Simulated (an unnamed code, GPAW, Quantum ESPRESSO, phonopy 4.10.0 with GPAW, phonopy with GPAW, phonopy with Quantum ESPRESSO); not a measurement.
## NaV (Pm-3m): modes at Γ in several programs

Is this structure of NaV (Pm-3m) stable at the zone centre, and do the programs agree?

Calculated with the unnamed code; DFT PBE, scalar-relativistic, plane waves, PAW (first level).

Report form: the programs' logs are mostly left out.

The structure was built from a prototype and need not be the compound's stable phase.

### Step 1. Set-up

It takes space group Pm-3m (No. 221, cubic). Conventional cell: a = 3.638 Å, b = 3.638 Å, c = 3.638 Å, α = 90.00°, β = 90.00°, γ = 90.00°. Na has 8 V at 3.15 Å nearest. Nearest to V lie 8 Na at 3.15 Å. Farther neighbours are not listed.

### Step 2. A probe with smearing

A cheap run with smearing and empty bands tells whether the crystal has a gap, which sets the smearing width and the k meshes later on.

File input.yaml:

```yaml
crystal:
  lattice:
    - [3.63840066, 0.0, 0.0]
    - [0.0, 3.63840066, 0.0]
    - [0.0, 0.0, 3.63840066]
  atoms:
    - { symbol: Na, position: [0.0, 0.0, 0.0] }
    - { symbol: V, position: [0.5, 0.5, 0.5] }
kpoints:
  mp_grid: { grid: [6, 6, 6] }
hamiltonian:
  xc: pbe
scf:
  occupations: { method: gaussian, width: 0.1 }
output:
  forces: true
  stress: true
  eigenvalues: true
```

On the command line:

```bash
> dft run input.yaml --threads 2 --pin off --max-ram 5120MiB --backend cpu --events-out ev --progress --plain --runs-dir out
```

Wall time 0.56 s (2 threads of Arm Neoverse V2, shared host); peak memory 0.27 GiB; 0.98 s of CPU time.

Worked out from the results:

```yaml
pressure: -6.367 GPa
volume_per_atom: 24.08 Å³
gap_on_the_k_mesh: 0 eV
```

No gap opens on this mesh, so smearing is kept; the start stands at -6.4 GPa.

### Step 3. Relaxation

Harmonic phonons need atoms free of forces, and the cell at zero pressure is wanted, so the reference level first brings cell and atoms to rest.

input.yaml, the sections that differ from step 2:

```yaml
kpoints:
  mp_grid: { grid: [12, 12, 12] }
output:
  forces: true
  stress: true
  eigenvalues: true
  write_density: true
  write_potential: true
  elf: true
  volumetric_format: npy
relax:
  adjacent_minimum: "off"
  f_tol: 0.005
  max_steps: 80
  cell: { stress_tol: 0.05 }
# crystal, hamiltonian, scf: as in step 2
```

Run time: 11 s. Hardware: 2 threads; peak memory 0.35 GiB.

Step by step:

| step | energy less that of the first step (eV) | largest force component (eV/Å) | pressure (GPa) | volume (Å³) |
| --- | --- | --- | --- | --- |
| 1 | 0.0000 | 0.0000 | -6.38 | 48.17 |
| 2 | -0.2077 | 0.0000 | -3.09 | 41.52 |
| 3 | -0.2325 | 0.0000 | 2.00 | 36.78 |
| 4 | -0.2413 | 0.0000 | -0.24 | 38.50 |
| 5 | -0.2414 | 0.0000 | -0.01 | 38.30 |
| 6* | -0.2401 | 0.0000 | 0.00 | 38.30 |

Relaxation steps marked * repeat the geometry before them on a plane-wave basis chosen anew for their cell, so energy and pressure can jump there.

The run keeps the 48 symmetry operations that it works with, so distortions that break them were not tested.

| conventional cell, symmetrised | before | after | change |
| --- | --- | --- | --- |
| a (Å) | 3.638 | 3.371 | -7.4 % |
| b (Å) | 3.638 | 3.371 | -7.4 % |
| c (Å) | 3.638 | 3.371 | -7.4 % |
| volume (Å³/atom) | 24.08 | 19.15 | -20.5 % |

The relaxed structure:

```
Na V
1.0
     3.37085    0.00000    0.00000
     0.00000    3.37085    0.00000
     0.00000    0.00000    3.37085
Na V
1 1
Direct
  0.00000 0.00000 0.00000
  0.50000 0.50000 0.50000
```

Numbers from this step:

```yaml
pressure: -0.001809 GPa
volume_per_atom: 19.15 Å³
```

### Step 4. Relaxation

The search is taken up again from its last cell.

Edit input.yaml of step 3 so:

```diff
@@ -2,5 +2,5 @@
   lattice:
-    - [3.63840066, 0.0, 0.0]
-    - [0.0, 3.63840066, 0.0]
-    - [0.0, 0.0, 3.63840066]
+    - [3.3708492492, 0.0, 0.0]
+    - [0.0, 3.3708492492, 0.0]
+    - [0.0, 0.0, 3.3708492492]
   atoms:
```

Elapsed: 3.1 s, on 2 threads; peak memory 0.33 GiB.

Little changed from the start: no atom moved by 0.005 Å and no cell edge by 0.1 %.

Numbers from this step:

* pressure: -0.001807 GPa

### Step 5. Tight relaxation

Linear response wants forces and stress near zero, so the relaxation is tightened. Mesh or smearing change with it, which can move the cell a little.

input.yaml, the sections that differ from step 4:

```yaml
scf:
  occupations: { method: methfessel_paxton, width: 0.15 }
relax:
  adjacent_minimum: "off"
  f_tol: 0.001
  max_steps: 60
  cell: { stress_tol: 0.01 }
# crystal, kpoints, hamiltonian, output: as in step 4
```

Wall time 4.2 s (2 threads); peak memory 0.34 GiB.

Little changed from the start: no atom moved by 0.005 Å and no cell edge by 0.1 %.

Worked out from the results:

```
pressure        : -0.001186 GPa
volume per atom : 19.13 Å³
```

The pressure is down to 0.001 GPa, small enough for phonons.

### Step 6. Linear response in the unnamed code

Linear response needs no supercell and no finite shift, so it serves as the reference.

File input.yaml:

```yaml
crystal:
  lattice:
    - [3.3696944417, 0.0, 0.0]
    - [0.0, 3.3696944417, 0.0]
    - [0.0, 0.0, 3.3696944417]
  atoms:
    - { symbol: Na, position: [0.0, 0.0, 0.0] }
    - { symbol: V, position: [0.5, 0.5, 0.5] }
kpoints:
  mp_grid: { grid: [12, 12, 12] }
hamiltonian:
  xc: pbe
scf:
  occupations: { method: fermi_dirac, width: 0.1 }
output:
  eigenvalues: true
phonons:
  method: dfpt
```

Wall time 13 s (2 threads); peak memory 0.58 GiB; 26 s of CPU time.

Worked out from the results:

| Property | Result |
| --- | --- |
| sum-rule residual before enforcement | 9.10e-4 eV/Å² |
| highest optical zone-centre mode (no LO-TO term) | 255.2 cm⁻¹ |
| lowest optical zone-centre mode | 255.2 cm⁻¹ |

No LO-TO term; unit eigenvectors of the mass-weighted matrix. The modes at Γ (shares of kinetic energy by element, %):

| mode | frequency (cm⁻¹) | symmetry | Na % | V % |
| --- | --- | --- | --- | --- |
| 1 | 0.0 | T1u | 31 | 69 |
| 2 | 0.0 | T1u | 31 | 69 |
| 3 | 0.0 | T1u | 31 | 69 |
| 4 | 255.2 | T1u | 69 | 31 |
| 5 | 255.2 | T1u | 69 | 31 |
| 6 | 255.2 | T1u | 69 | 31 |

Displacements in mode 4 (255.2 cm⁻¹), the largest set to 1:
```
Na1  0.00  0.00  1.00
V2   0.00  0.00 -0.45
```

The lowest optical mode at Γ lies at 255 cm⁻¹.

### Step 7. Relaxing the cell, GPAW PBE

A level has its own equilibrium cell, which is sought here; levels that aren't relaxed below take the first one's cell. Plane waves don't move with the atoms and converge with the cutoff; the PAW setups add fixed atomic parts.

This step: DFT PBE, scalar-relativistic, plane waves, GPAW PAW setups (GPAW 26.7.0).

File relax.py:

```python
import os
import numpy as np
from ase.io import read, write
from gpaw import GPAW, PW, FermiDirac
from ase.constraints import FixSymmetry
from ase.optimize import BFGS
from ase.filters import FrechetCellFilter

def calculator(label):
    return GPAW(mode=PW(850), xc='PBE', kpts={'size': (12, 12, 12), 'gamma': True}, occupations=FermiDirac(0.1),
                convergence={'forces': 1e-4, 'density': 1e-7}, maxiter=200, txt=label + '.txt')

atoms = read('POSCAR')
atoms.set_constraint(FixSymmetry(atoms, symprec=1e-3))
atoms.calc = calculator('relax')
opt = BFGS(FrechetCellFilter(atoms), trajectory='relax.traj')
if not opt.run(fmax=0.002, steps=80):
    raise RuntimeError('relaxation not converged')
print('cell', atoms.cell.cellpar().round(4), 'volume per atom', round(atoms.get_volume() / len(atoms), 4))
```

File POSCAR:

```
Na V 
 1.0000000000000000
     3.3696944416589907   -0.0000000000000000   -0.0000000000000000
    -0.0000000000000000    3.3696944416589907   -0.0000000000000000
    -0.0000000000000000   -0.0000000000000000    3.3696944416589907
 Na  V  
   1   1
Direct
 -0.0000000000000000  0.0000000000000000  0.0000000000000000
  0.5000000000000000  0.5000000000000000  0.5000000000000000
```

On the command line:

```bash
> mpirun -n 2 gpaw python relax.py
```

Relaxation path:

| step | energy less that of the first step (eV) | volume (Å³) |
| --- | --- | --- |
| 1 | 0.0000 | 38.26 |
| 2 | -0.0001 | 38.30 |
| 3 | -0.0003 | 38.55 |

| conventional cell, symmetrised | before | after | change |
| --- | --- | --- | --- |
| a (Å) | 3.370 | 3.378 | +0.3 % |
| b (Å) | 3.370 | 3.378 | +0.3 % |
| c (Å) | 3.370 | 3.378 | +0.3 % |
| volume (Å³/atom) | 19.13 | 19.28 | +0.8 % |

The relaxed structure:

```xyz
2
Lattice="3.3782 0.0000 0.0000 0.0000 3.3782 0.0000 0.0000 0.0000 3.3782" Properties=species:S:1:pos:R:3 pbc="T T T"
Na    0.0000    0.0000    0.0000
V     1.6891    1.6891    1.6891
```

Numbers from this step:

```
volume per atom : 19.28 Å³
```

Its volume is 0.8 % above that of the first level. The cutoff is raised for this step, since the stress converges more slowly than the forces and a low one would shrink the cell.

### Step 8. Forces on displaced atoms, GPAW PBE (own cell)

At the zone centre all cells move alike, so single atoms of the unit cell are moved, by 0.01 Å along the few directions that symmetry leaves unlike.

File forces.py:

```python
import os
import numpy as np
from ase.io import read, write
from gpaw import GPAW, PW, FermiDirac
from glob import glob
from ase.parallel import parprint, world

def calculator(label):
    return GPAW(mode=PW(400), xc='PBE', kpts={'size': (12, 12, 12), 'gamma': True}, occupations=FermiDirac(0.1),
                convergence={'forces': 1e-4, 'density': 1e-7}, maxiter=200, txt=label + '.txt')

forces = []
for name in sorted(glob('POSCAR-*')):
    atoms = read(name, format='vasp')
    atoms.calc = calculator(name.replace('POSCAR', 'disp'))
    forces.append(atoms.get_forces())
    parprint(name, 'energy', round(atoms.get_potential_energy(), 6), 'eV  largest force', round(float(abs(forces[-1]).max()), 5), 'eV/A', flush=True)
if world.rank == 0:
    np.save('forces.npy', np.array(forces))
```

File POSCAR:

```
Na V 
 1.0000000000000000
     3.3781998999999994    0.0000000000000000    0.0000000000000000
     0.0000000000000000    3.3781998999999994    0.0000000000000000
     0.0000000000000000    0.0000000000000000    3.3781998999999994
 Na  V  
   1   1
Direct
  0.0000000000000000  0.0000000000000000  0.0000000000000000
  0.5000000000000000  0.5000000000000000  0.5000000000000000
```

File displace.py:

```python
import phonopy
from phonopy.interface.calculator import read_crystal_structure, write_supercells_with_displacements

cell, info = read_crystal_structure('POSCAR', interface_mode='vasp')
ph = phonopy.Phonopy(cell, supercell_matrix=[1, 1, 1], primitive_matrix='P')
ph.generate_displacements(distance=0.01)
write_supercells_with_displacements('vasp', ph.supercell, ph.supercells_with_displacements)
ph.save('phonopy_disp.yaml')
print(len(ph.supercells_with_displacements), 'displaced supercells of', len(ph.supercell), 'atoms')
```

On the command line:

```bash
> python displace.py
> mpirun -n 2 gpaw python forces.py
```

Numbers from this step:

```
net force left over, by displaced cell : 8.00e-5, 5.00e-5 eV/Å
```

The largest force component is 0.037 eV/Å. The forces are taken at 400 eV, well under the cutoff of the relaxation, so they carry a larger basis error.

### Step 9. From forces to phonons, GPAW PBE (own cell)

Forces over shifts give the constants, symmetry fills in the rest, and the drift of the forces is removed so that the acoustic modes vanish at Γ.

File phonons.py:

```python
import numpy as np
import phonopy

ph = phonopy.load('phonopy_disp.yaml', produce_fc=False, is_nac=False)
f = np.load('forces.npy')
ph.forces = f - f.mean(axis=1, keepdims=True)
ph.produce_force_constants()
ph.symmetrize_force_constants()
ph.run_qpoints([[0, 0, 0]])
print('THz', np.round(ph.qpoints.frequencies[0], 3))
ph.set_irreps([0, 0, 0], degeneracy_tolerance=0.05)
ph.show_irreps()
```

On the command line:

```bash
> python phonons.py
```

Worked out from the results:

```yaml
highest_optical_zone_centre_mode_no_lo_to_term: 253.1 cm⁻¹
lowest_optical_zone_centre_mode: 253.1 cm⁻¹
```

No LO-TO term; unit eigenvectors of the mass-weighted matrix. Modes at Γ, with each element's share of the kinetic energy:

| mode | frequency (cm⁻¹) | symmetry | Na % | V % |
| --- | --- | --- | --- | --- |
| 1 | 0.0 | T1u | 31 | 69 |
| 2 | 0.0 | T1u | 31 | 69 |
| 3 | 0.0 | T1u | 31 | 69 |
| 4 | 253.1 | T1u | 69 | 31 |
| 5 | 253.1 | T1u | 69 | 31 |
| 6 | 253.1 | T1u | 69 | 31 |

The highest optical mode goes from 255.2 cm⁻¹ in the first level to 253.1 cm⁻¹, in a cell 0.8 % larger, which alone would push it that way.

### Step 10. Side by side: unnamed-code PBE and GPAW PBE 400 (own cell)

Modes are matched by rank at each shared wavevector, so modes of unlike symmetry can be paired where their order differs.

Numbers from this step:

```yaml
root_mean_square_difference: 2.07 cm⁻¹
largest_difference: 2.07 cm⁻¹
```

Mode numbers are those of the first run; the acoustic modes at Γ are left out. Frequencies side by side, by row:

| q (reciprocal lattice) | mode | unnamed-code PBE (cm⁻¹) | GPAW PBE 400 (own cell) (cm⁻¹) |
| --- | --- | --- | --- |
| 0 0 0 | 4 | 255.2 | 253.1 |
| 0 0 0 | 5 | 255.2 | 253.1 |
| 0 0 0 | 6 | 255.2 | 253.1 |

The largest difference on the solved modes is 2.1 cm⁻¹, 0.81 % of the first level's highest frequency.

### Step 11. The level's own cell, Quantum ESPRESSO PBE

A level has its own equilibrium cell, which is sought here; levels that aren't relaxed below take the first one's cell. Plane waves with GBRV ultrasoft potentials: the basis doesn't move with the atoms and converges with the cutoff.

This step: DFT PBE, plane waves, GBRV ultrasoft pseudopotentials (Quantum ESPRESSO 7.5).

File relax.py:

```python
import os
import numpy as np
from ase.io import read, write
from ase.calculators.espresso import Espresso, EspressoProfile
from ase.constraints import FixSymmetry
from ase.optimize import BFGS
from ase.filters import FrechetCellFilter

def calculator(label):
    return Espresso(profile=EspressoProfile(command='mpirun -n 2 pw.x -nk 2', pseudo_dir=os.path.abspath('pseudo')), directory=label,
                    pseudopotentials={'Na': 'Na.upf', 'V': 'V.upf'}, kpts=(12, 12, 12),
                    input_data=dict(ecutwfc=61.0, ecutrho=366.0, occupations='smearing', smearing='fd', degauss=0.00735, conv_thr=1e-10,
                                    mixing_beta=0.7, electron_maxstep=200, tprnfor=True, tstress=True))

atoms = read('POSCAR')
atoms.set_constraint(FixSymmetry(atoms, symprec=1e-3))
atoms.calc = calculator('relax')
opt = BFGS(FrechetCellFilter(atoms), trajectory='relax.traj')
if not opt.run(fmax=0.002, steps=80):
    raise RuntimeError('relaxation not converged')
print('cell', atoms.cell.cellpar().round(4), 'volume per atom', round(atoms.get_volume() / len(atoms), 4))
```

File POSCAR:

```
Na V 
 1.0000000000000000
     3.3696944416589907   -0.0000000000000000   -0.0000000000000000
    -0.0000000000000000    3.3696944416589907   -0.0000000000000000
    -0.0000000000000000   -0.0000000000000000    3.3696944416589907
 Na  V  
   1   1
Direct
 -0.0000000000000000  0.0000000000000000  0.0000000000000000
  0.5000000000000000  0.5000000000000000  0.5000000000000000
```

On the command line:

```bash
> python relax.py
```

[end of part 1 of 2]

[Host names and launcher messages were left out of these logs when they were recorded.]

[Logs are printed without paths, hosts, clocks, repeated set-up lines and the standing remarks that a program may print on its own settings, such as how far it seeks lower states.]

[Hosts, paths, dates, database ids (printed as entryN), source tags and the programs' standing remarks are cut or masked in the printed files.]
